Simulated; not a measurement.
# Simulated STM of Rh(110)-(2x1)-Na, longbridge site, part 3 of 3

What would an STM show on Rh(110)-(2x1)-Na, longbridge site at several biases?

Plane-wave DFT, PBEsol, built-in PAW (the session's first sound run).

So far, work function, upper face (eV): step 2 (relaxing the slab) 2.29; step 3 (band densities for the images) 2.28.

## (4) Another functional: hamiltonian.xc = "pbe"

This step: plane-wave DFT, PBE, built-in PAW; Tersoff-Hamann images, but for the change named below.

The geometry is kept and the functional is PBE; other changes against the main runs: but for the change named below files.

Contents of input.yaml:

```yaml
crystal:
  lattice:
    - [3.8, 0.0, 0.0]
    - [0.0, 5.374011537, 0.0]
    - [0.0, 0.0, 24.8751824628]
  atoms:
    - { symbol: Rh, position: [0.0, 0.0, 0.3417060362] }
    - { symbol: Rh, position: [0.0, 0.5, 0.3417060362] }
    - { symbol: Rh, position: [0.5, 0.25, 0.3957158063] }
    - { symbol: Rh, position: [0.5, 0.75, 0.3957158063] }
    - { symbol: Rh, position: [0.0, 0.0, 0.444662927] }
    - { symbol: Rh, position: [0.0, 0.5, 0.4460222014] }
    - { symbol: Rh, position: [0.5, 0.2523105061, 0.504514269] }
    - { symbol: Rh, position: [0.5, 0.7476894939, 0.504514269] }
    - { symbol: Rh, position: [0.0, 0.0, 0.5484149645] }
    - { symbol: Rh, position: [0.0, 0.5, 0.5517093654] }
    - { symbol: Na, position: [0.5, 0.0, 0.629364315] }
kpoints:
  mp_grid: { grid: [16, 12, 1] }
hamiltonian:
  xc: pbe
scf:
  occupations: { method: fermi_dirac, width: 0.05 }
  convergence: { dr2_threshold: 1.0e-09 }
  n_extra_bands: 23
efield:
  axis: 3
  dipole_correction: true
  ramp_position: 0.97
  ramp_width: 0.06
output:
  band_densities: [{ e_range: [-0.4, 0] }, { e_range: [0, 0.4] }]
  write_potential: true
  write_density: true
  volumetric_format: npy
```

Started as:

```bash
$ dft run input.yaml --threads 4 --pin off --max-ram 6144MiB --backend cpu --events-out ev --progress --plain --runs-dir out
```

Numbers of over 12 decimals in the logs are rounded to 6 here.

Log:

```text
[...]
Crystal: 11 atoms, lattice volume = 507.982 Å³
Basis set: ecut = 420 eV, 9843 PW (Γ)
Bands: 113, of which v1, the nominal top of the filled ones, is band 90 counted from 1 (89 counted from 0)
Symmetry: 4 space group operations
[...]
k-points: 63 of 192
[...]
SCF iter   1: F=—  HF=-65509.955605 eV  |F-HF|=—  |Δ(HF+E_count)|=         —  Δρ=8.47e-3  dr2=1.94e0  ethr=1.77e-3  p=0.241 e·Å  D=8.60e-2 V/Å  ΔV_dip=-2.14 eV  dr2_dipole=5.62e-1  V_vac-E_F(+/−)=2.19/4.33 eV  ⟨swp⟩=8.0  Hψ=28698  notcnv=0  defer=349
[...]
SCF iter  12: F=-65509.933788 eV  HF=-65509.933788 eV  |F-HF|=2.18e-11  |Δ(HF+E_count)|=   2.17e-9  Δρ=1.31e-7  dr2=2.37e-10  ethr=1.00e-12  p=0.263 e·Å  D=9.36e-2 V/Å  ΔV_dip=-2.33 eV  dr2_dipole=6.07e-11  V_vac-E_F(+/−)=2.29/4.61 eV  ⟨swp⟩=14.9  Hψ=22444  notcnv=0
SCF 1 converged in 12 iterations: F = -65509.933788 eV  dr2 = 2.37e-10
[...]
SCF converged after 12 iterations
Free energy (F): -65509.933788 eV
[...]
Internal energy: -65509.779358 eV  (E = F + TS)
E sigma→0 (E₀):  -65509.856573 eV
Entropy (-TS):   -0.154430 eV (-14.039 meV/atom)
Fermi energy:    3.866048 eV
Dipole field:    D = 0.093637 V/Å  (p = 0.262865 e·Å, saw-weighted, corrected)
Work function:   Φ+ = 2.2850 eV   Φ− = 4.6143 eV
[...]
--- Band table (eV; the first three rows and the last of 63) ---
  k-point 0: bands = [... 86 lower, 3.7780, 3.8784, 3.8837, 3.9454, 4.2147, 4.3880, 4.4053, 4.4499, ... 19 higher]
  k-point 1: bands = [... 86 lower, 3.7668, 3.8248, 3.8809, 3.9526, 4.1893, 4.3697, 4.4578, 4.4703, ... 19 higher]
  k-point 2: bands = [... 86 lower, 3.7462, 3.7965, 3.8475, 3.9487, 4.1313, 4.2518, 4.3280, 4.4724, ... 19 higher]
  k-point 62: bands = [... 86 lower, 3.1718, 3.1808, 3.2765, 3.4056, 3.6843, 3.7143, 4.0805, 4.1147, ... 19 higher]
--- Band densities, each state counted as filled ---
  window                                       electrons  max residual (eV)  cut levels
  e_range: [-0.4, 0]                            7.739583             5.0e-6           0
  e_range: [0, 0.4]                             7.125000             4.4e-5           0
```

The job ended after 2.2 min (4 threads of Arm Neoverse V2, shared host; peak memory 3.9 GiB; 8.6 min of CPU time).

Numbers from this step:

```
energy at zero smearing        : -65509.8566 eV
work function, upper face      : 2.285 eV
work function, lower face      : 4.614 eV
dipole along the normal        : 0.2629 e·Å
decay constant at -0.4 V       : 0.7278 Å⁻¹
decay constant at +0.4 V       : 0.7240 Å⁻¹
step between the vacuum levels : -2.329 eV
```

Tip height over the top atom over a1 and a2. Constant current at the density 1.219e-04 e/Å^3, sample bias -0.4 V.

Ten even steps from '0' (3.27 Å) to '9' (3.66 Å):
```
999999999999999999999999999
999999999999999999999999999
888888888888888888888888888
666666666666666666666666666
555444444444444444444444455
333333333333333333333333333
111111111111111111111111111
000000000000000000000000000
000000000000000000000000000
000000000000000000000000000
111111111111111111111111111
333333333333333333333333333
555444444444444444444444455
666666666666666666666666666
888888888888888888888888888
999999999999999999999999999
999999999999999999999999999
999999999999999999999999999
```
Columns: a1 from 0 to 0.963; rows upwards: a2 from 0 to 0.944.

Tip height over the top atom over a1 and a2. Constant current at the density 1.856e-04 e/Å^3, sample bias +0.4 V.

Ten even steps from '0' (3.16 Å) to '9' (3.71 Å):
```
999999999999999999999999999
999999999999999999999999999
888888888888888888888888888
666666666666666666666666666
555555555555555555555555555
333333333333333333333333333
111111111111111111111111111
000000000000000000000000000
000000000000000000000000000
000000000000000000000000000
111111111111111111111111111
333333333333333333333333333
555555555555555555555555555
666666666666666666666666666
888888888888888888888888888
999999999999999999999999999
999999999999999999999999999
999999999999999999999999999
```
Columns: a1 from 0 to 0.963; rows upwards: a2 from 0 to 0.944.

The work function comes to 2.29 eV, +0.01 eV from the first level.

## (5) Another functional: hamiltonian.xc = "lda"

This step: plane-wave DFT, LDA, built-in PAW; Tersoff-Hamann images, but for the change named below.

The geometry is kept and the functional is LDA; other changes against the main runs: but for the change named below files.

Edit input.yaml of step 4 so:

```diff
@@ -20,3 +20,3 @@
 hamiltonian:
-  xc: pbe
+  xc: lda
 scf:
```

Log:

```text
[...]
Crystal: 11 atoms, lattice volume = 507.982 Å³
Basis set: ecut = 420 eV, 9843 PW (Γ)
Bands: 113, of which v1, the nominal top of the filled ones, is band 90 counted from 1 (89 counted from 0)
Symmetry: 4 space group operations
[...]
k-points: 63 of 192
[...]
SCF iter   1: F=—  HF=-64246.270261 eV  |F-HF|=—  |Δ(HF+E_count)|=         —  Δρ=1.06e-2  dr2=1.93e0  ethr=1.77e-3  p=0.241 e·Å  D=8.60e-2 V/Å  ΔV_dip=-2.14 eV  dr2_dipole=5.28e-1  V_vac-E_F(+/−)=2.42/4.56 eV  ⟨swp⟩=8.0  Hψ=30535  notcnv=0  defer=303
[...]
SCF iter  13: F=-64246.191132 eV  HF=-64246.191132 eV  |F-HF|=1.75e-10  |Δ(HF+E_count)|=   3.63e-9  Δρ=1.70e-7  dr2=1.94e-10  ethr=1.00e-12  p=0.288 e·Å  D=1.03e-1 V/Å  ΔV_dip=-2.55 eV  dr2_dipole=2.75e-12  V_vac-E_F(+/−)=2.45/5.00 eV  ⟨swp⟩=15.2  Hψ=25256  notcnv=0
SCF 1 converged in 13 iterations: F = -64246.191132 eV  dr2 = 1.94e-10
[...]
SCF converged after 13 iterations
Free energy (F): -64246.191132 eV
[...]
Internal energy: -64246.036320 eV  (E = F + TS)
E sigma→0 (E₀):  -64246.113726 eV
Entropy (-TS):   -0.154812 eV (-14.074 meV/atom)
Fermi energy:    3.575925 eV
Dipole field:    D = 0.102604 V/Å  (p = 0.288039 e·Å, saw-weighted, corrected)
Work function:   Φ+ = 2.4512 eV   Φ− = 5.0035 eV
[...]
--- Band table (eV; the first three rows and the last of 63) ---
  k-point 0: bands = [... 86 lower, 3.4909, 3.5887, 3.6078, 3.6432, 3.9418, 4.0994, 4.1118, 4.1632, ... 19 higher]
  k-point 1: bands = [... 86 lower, 3.4740, 3.5361, 3.6023, 3.6525, 3.9154, 4.0798, 4.1695, 4.1784, ... 19 higher]
  k-point 2: bands = [... 86 lower, 3.4581, 3.5070, 3.5634, 3.6527, 3.8539, 3.9495, 4.0468, 4.1808, ... 19 higher]
  k-point 62: bands = [... 86 lower, 2.8787, 2.8873, 2.9801, 3.1094, 3.4018, 3.4324, 3.7787, 3.8141, ... 19 higher]
--- Band densities, each state counted as filled ---
  window                                       electrons  max residual (eV)  cut levels
  e_range: [-0.4, 0]                            7.791667             4.4e-6           0
  e_range: [0, 0.4]                             7.135417             3.4e-5           0
```

Run time: 2.3 min. Hardware: 4 threads; peak memory 3.9 GiB.

This step gave:

- energy at zero smearing: -64246.1137 eV
- work function, upper face: 2.451 eV
- work function, lower face: 5.004 eV
- dipole along the normal: 0.2880 e·Å
- decay constant at -0.4 V: 0.7710 Å⁻¹
- decay constant at +0.4 V: 0.7658 Å⁻¹
- step between the vacuum levels: -2.552 eV

Tip height over the top atom over a1 and a2. Constant current at the density 1.085e-04 e/Å^3, sample bias -0.4 V.

Values in Å, 12 rows by 16 columns, each cell a mean:
```
3.63 3.63 3.63 3.63 3.63 3.63 3.63 3.63 3.63 3.63 3.63 3.63 3.63 3.63 3.63 3.63
3.59 3.59 3.59 3.59 3.59 3.59 3.59 3.59 3.59 3.59 3.59 3.59 3.59 3.59 3.59 3.59
3.50 3.50 3.50 3.50 3.50 3.50 3.50 3.50 3.50 3.50 3.50 3.50 3.50 3.50 3.50 3.50
3.43 3.43 3.42 3.42 3.42 3.42 3.42 3.42 3.42 3.42 3.42 3.42 3.42 3.42 3.43 3.43
3.34 3.34 3.34 3.34 3.34 3.33 3.33 3.33 3.33 3.33 3.33 3.34 3.34 3.34 3.34 3.34
3.31 3.31 3.31 3.30 3.30 3.30 3.30 3.30 3.30 3.30 3.30 3.30 3.30 3.30 3.31 3.31
3.33 3.33 3.33 3.33 3.32 3.32 3.32 3.32 3.32 3.32 3.32 3.32 3.32 3.33 3.33 3.33
3.39 3.39 3.39 3.39 3.38 3.38 3.38 3.38 3.38 3.38 3.38 3.38 3.39 3.39 3.39 3.39
3.48 3.48 3.48 3.48 3.48 3.48 3.48 3.48 3.48 3.48 3.48 3.48 3.48 3.48 3.48 3.48
3.56 3.56 3.56 3.56 3.56 3.56 3.56 3.56 3.56 3.56 3.56 3.56 3.56 3.56 3.56 3.56
3.62 3.62 3.62 3.62 3.62 3.62 3.62 3.62 3.62 3.62 3.62 3.62 3.62 3.62 3.62 3.62
3.64 3.64 3.64 3.64 3.64 3.64 3.64 3.64 3.64 3.64 3.64 3.64 3.64 3.64 3.64 3.64
```
Columns: a1 from 0 to 0.963; rows upwards: a2 from 0 to 0.944.

Tip height over the top atom over a1 and a2. Constant current at the density 1.570e-04 e/Å^3, sample bias +0.4 V.

Ten even steps from '_' (3.19 Å) to '@' (3.69 Å):
```
@@@@@@@@@@@@@@@@@@@@@@@@@@@@@@@@@@@@@@@@@@@@@@@@@@@@@@
@@@@@@@@@@@@@@@@@@@@@@@@@@@@@@@@@@@@@@@@@@@@@@@@@@@@@@
%%%%%%%%%%%%%%%%%%%%%%%%%%%%%%%%%%%%%%%%%%%%%%%%%%%%%%
******************************************************
++++++++++++++++++++++++++++++++++++++++++++++++++++++
------------------------------------------------------
......................................................
______________________________________________________
______________________________________________________
______________________________________________________
......................................................
------------------------------------------------------
++++++++++++++++++++++++++++++++++++++++++++++++++++++
******************************************************
%%%%%%%%%%%%%%%%%%%%%%%%%%%%%%%%%%%%%%%%%%%%%%%%%%%%%%
@@@@@@@@@@@@@@@@@@@@@@@@@@@@@@@@@@@@@@@@@@@@@@@@@@@@@@
@@@@@@@@@@@@@@@@@@@@@@@@@@@@@@@@@@@@@@@@@@@@@@@@@@@@@@
@@@@@@@@@@@@@@@@@@@@@@@@@@@@@@@@@@@@@@@@@@@@@@@@@@@@@@
```
Columns: a1 from 0 to 0.963; rows upwards: a2 from 0 to 0.944.

The work function comes to 2.45 eV, +0.17 eV from the first level.

## (6) The same run with other settings

This step: plane-wave DFT, PBEsol, built-in PAW; Tersoff-Hamann images.

A run with a changed input: it repeats the earlier run that gave the images with kpoints.mp_grid.grid from [16, 12, 1] to [4, 3, 1]; its output block differs too.

Edit input.yaml of step 5 so:

```diff
@@ -18,5 +18,5 @@
 kpoints:
-  mp_grid: { grid: [16, 12, 1] }
+  mp_grid: { grid: [4, 3, 1] }
 hamiltonian:
-  xc: lda
+  xc: pbesol
 scf:
```

Log:

```text
[...]
Crystal: 11 atoms, lattice volume = 507.982 Å³
Basis set: ecut = 420 eV, 9843 PW (Γ)
Bands: 113, of which v1, the nominal top of the filled ones, is band 90 counted from 1 (89 counted from 0)
Symmetry: 4 space group operations
[...]
k-points: 6 of 12
[...]
SCF iter   1: F=—  HF=-64857.004111 eV  |F-HF|=—  |Δ(HF+E_count)|=         —  Δρ=1.21e-2  dr2=2.97e0  ethr=1.77e-3  p=0.241 e·Å  D=8.60e-2 V/Å  ΔV_dip=-2.14 eV  dr2_dipole=8.19e-1  V_vac-E_F(+/−)=2.25/4.39 eV  ⟨swp⟩=8.2  Hψ=2820  notcnv=0  defer=21
[...]
SCF iter  15: F=-64856.928801 eV  HF=-64856.928801 eV  |F-HF|=1.96e-10  |Δ(HF+E_count)|=   2.59e-9  Δρ=2.03e-7  dr2=5.17e-10  ethr=1.00e-12  p=0.279 e·Å  D=9.93e-2 V/Å  ΔV_dip=-2.47 eV  dr2_dipole=4.39e-12  V_vac-E_F(+/−)=2.28/4.75 eV  ⟨swp⟩=14.7  Hψ=2103  notcnv=0
SCF 1 converged in 15 iterations: F = -64856.928801 eV  dr2 = 5.17e-10
[...]
SCF converged after 15 iterations
Free energy (F): -64856.928801 eV
[...]
Internal energy: -64856.736904 eV  (E = F + TS)
E sigma→0 (E₀):  -64856.832852 eV
Entropy (-TS):   -0.191897 eV (-17.445 meV/atom)
Fermi energy:    3.766963 eV
Dipole field:    D = 0.099316 V/Å  (p = 0.278808 e·Å, saw-weighted, corrected)
Work function:   Φ+ = 2.2787 eV   Φ− = 4.7492 eV
[...]
--- Band table (eV; the first three rows and the last of 6) ---
  k-point 0: bands = [... 86 lower, 3.6951, 3.7858, 3.8129, 3.8567, 4.1491, 4.2966, 4.3282, 4.3679, ... 19 higher]
  k-point 1: bands = [... 86 lower, 3.4584, 3.5181, 3.5441, 3.7356, 3.7550, 4.0313, 4.0769, 4.1100, ... 19 higher]
  k-point 2: bands = [... 86 lower, 3.4769, 3.4886, 3.8385, 3.8902, 3.9599, 4.0827, 4.4153, 4.4801, ... 19 higher]
  k-point 5: bands = [... 86 lower, 3.1652, 3.3062, 3.3480, 3.5428, 3.6909, 3.7495, 3.9957, 4.0809, ... 19 higher]
--- Band densities, each state counted as filled ---
  window                                       electrons  max residual (eV)  cut levels
  e_range: [-0.4, 0]                            7.833333             4.1e-6           0
  e_range: [0, 0.4]                             6.000000             2.7e-5           0
```

The job ended after 13 s (4 threads; peak memory 1.5 GiB).

```csv
quantity,this run,earlier run,difference
"work function, upper face (eV)",2.279,2.279,-8.8e-5
"work function, lower face (eV)",4.749,4.720,0.029
dipole along the normal (e·Å),0.2788,0.2756,0.0033
decay constant at -0.4 V (Å⁻¹),0.7123,0.7382,-0.026
"corrugation at -0.4 V, setpoint from 3.5 Å (Å)",0.4361,0.3567,0.079
decay constant at +0.4 V (Å⁻¹),0.7377,0.7329,0.0048
"corrugation at +0.4 V, setpoint from 3.5 Å (Å)",0.5455,0.4765,0.069
```

What moves beyond 0.01 in its unit (for the dipole 0.5 % and 5e-5 e·Å, for corrugations under 0.1 Å a tenth of their size): corrugation at -0.4 V, setpoint from 3.5 Å (+0.0794 Å), corrugation at +0.4 V, setpoint from 3.5 Å (+0.0691 Å), work function, lower face (+0.0288 eV), decay constant at -0.4 V (-0.0259 Å⁻¹) and dipole along the normal (+0.00326 e·Å).

The change shows in the results, which are not taken further.

## (7) Varying the input

Another changed input: it repeats the earlier run that gave the images with efield.dipole_correction from true to false and efield.amplitude to 0.05; its output block differs too.

Edit input.yaml of step 6 so:

```diff
@@ -18,3 +18,3 @@
 kpoints:
-  mp_grid: { grid: [4, 3, 1] }
+  mp_grid: { grid: [16, 12, 1] }
 hamiltonian:
@@ -27,5 +27,6 @@
   axis: 3
-  dipole_correction: true
+  dipole_correction: false
   ramp_position: 0.97
   ramp_width: 0.06
+  amplitude: 0.05
 output:
```

Log:

```text
[...]
Crystal: 11 atoms, lattice volume = 507.982 Å³
Basis set: ecut = 420 eV, 9843 PW (Γ)
Bands: 113, of which v1, the nominal top of the filled ones, is band 90 counted from 1 (89 counted from 0)
Symmetry: 4 space group operations
[...]
k-points: 63 of 192
[...]
SCF iter   1: F=—  HF=-64858.068050 eV  |F-HF|=—  |Δ(HF+E_count)|=         —  Δρ=3.75e-2  dr2=9.28e1  ethr=1.77e-3  p=0.241 e·Å  V_vac-E_F(+/−)=3.88/2.93 eV  ⟨swp⟩=8.1  Hψ=30145  notcnv=0  defer=322
[...]
SCF iter  13: F=-64857.013492 eV  HF=-64857.013492 eV  |F-HF|=1.55e-9  |Δ(HF+E_count)|=   1.62e-8  Δρ=3.06e-7  dr2=8.16e-10  ethr=1.00e-12  p=0.573 e·Å  V_vac-E_F(+/−)=3.84/3.15 eV  ⟨swp⟩=15.5  Hψ=25791  notcnv=0
SCF 1 converged in 13 iterations: F = -64857.013492 eV  dr2 = 8.16e-10
[...]
SCF converged after 13 iterations
Free energy (F): -64857.013492 eV
[...]
Internal energy: -64856.859472 eV  (E = F + TS)
E sigma→0 (E₀):  -64856.936482 eV
Entropy (-TS):   -0.154020 eV (-14.002 meV/atom)
Fermi energy:    3.735563 eV
Dipole field:    D = 0.204163 V/Å  (p = 0.573143 e·Å, saw-weighted)
Work function:   not extracted (applied field tilts the vacuum); planar V_es + V_field profile in the machine report
[...]
--- Band table (eV; the first three rows and the last of 63) ---
  k-point 0: bands = [... 86 lower, 3.6496, 3.7478, 3.7617, 3.8079, 4.0957, 4.2599, 4.2750, 4.3243, ... 19 higher]
  k-point 1: bands = [... 86 lower, 3.6422, 3.6953, 3.7569, 3.8166, 4.0700, 4.2407, 4.3312, 4.3410, ... 19 higher]
  k-point 2: bands = [... 86 lower, 3.6172, 3.6776, 3.7197, 3.8157, 4.0110, 4.1129, 4.2047, 4.3428, ... 19 higher]
  k-point 62: bands = [... 86 lower, 3.0379, 3.0465, 3.1408, 3.2701, 3.5586, 3.5901, 3.9425, 3.9762, ... 19 higher]
--- Band densities, each state counted as filled ---
  window                                       electrons  max residual (eV)  cut levels
  e_range: [-0.4, 0]                            7.791667             4.4e-6           0
  e_range: [0, 0.4]                             7.072917             8.2e-5           0
```

Wall time 2.2 min (4 threads); peak memory 3.9 GiB; 9 min of CPU time.

```csv
quantity,this run,earlier run,difference
dipole along the normal (e·Å),0.5731,0.2756,0.30
decay constant at -0.4 V (Å⁻¹),0.8793,0.7382,0.14
"corrugation at -0.4 V, setpoint from 3.5 Å (Å)",0.3248,0.3567,-0.032
decay constant at +0.4 V (Å⁻¹),0.8710,0.7329,0.14
"corrugation at +0.4 V, setpoint from 3.5 Å (Å)",0.4190,0.4765,-0.057
```

The applied field differs between the two, so the dipoles differ in any case.

With the dipole correction off, the periodic images add a field of their own to the typed one.

Besides the dipole, what moves beyond 0.01 in its unit (for the dipole 0.5 % and 5e-5 e·Å, for corrugations under 0.1 Å a tenth of their size): decay constant at -0.4 V (+0.141 Å⁻¹), decay constant at +0.4 V (+0.138 Å⁻¹), corrugation at +0.4 V, setpoint from 3.5 Å (-0.0575 Å) and corrugation at -0.4 V, setpoint from 3.5 Å (-0.0319 Å).

These numbers are not those of the isolated slab.

## (8) What came out

```
work function                                                          : 2.28 eV
filled states, sample bias -0.05 V, setpoint the mean density at 3.5 Å : corrugation 0.39 Å, highest over Na
filled states, sample bias -0.4 V, setpoint the mean density at 3.5 Å  : corrugation 0.36 Å, highest over Rh
filled states, sample bias -1.2 V, setpoint the mean density at 3.5 Å  : corrugation 0.35 Å, highest over Rh
empty states, sample bias +0.05 V, setpoint the mean density at 3.5 Å  : corrugation 0.36 Å, highest over Na
empty states, sample bias +0.4 V, setpoint the mean density at 3.5 Å   : corrugation 0.48 Å, highest over Rh
empty states, sample bias +1.2 V, setpoint the mean density at 3.5 Å   : corrugation 0.52 Å, highest over Na
```

What this shows: The bright spots lie over Na or, by bias and height, over Rh in the filled states and over Na or, by bias and height, over Rh in the empty states, with corrugations from 0.35 to 0.52 Å. Between 3 and 5 Å the density falls as exp(−2κz) with κ from 0.52 to 0.78 Å⁻¹, so the current drops by a factor of 2.8 to 4.7 per ångström. Windows of 0.1 eV or less hold few states of the mesh, so their images are sensitive to sampling. The Tersoff-Hamann model takes an s-wave tip and leaves out forces between tip and sample. The in-plane cell was held at the value typed in, not relaxed. Spin-orbit coupling is left out, which matters for the bands of elements this heavy.

[Logs are printed without paths, hosts, clocks, repeated set-up lines and the standing remarks that a program may print on its own settings, such as how far it seeks lower states.]

[Hosts, paths, dates, database ids (printed as entryN), source tags and the programs' standing remarks are cut or masked in the printed files.]
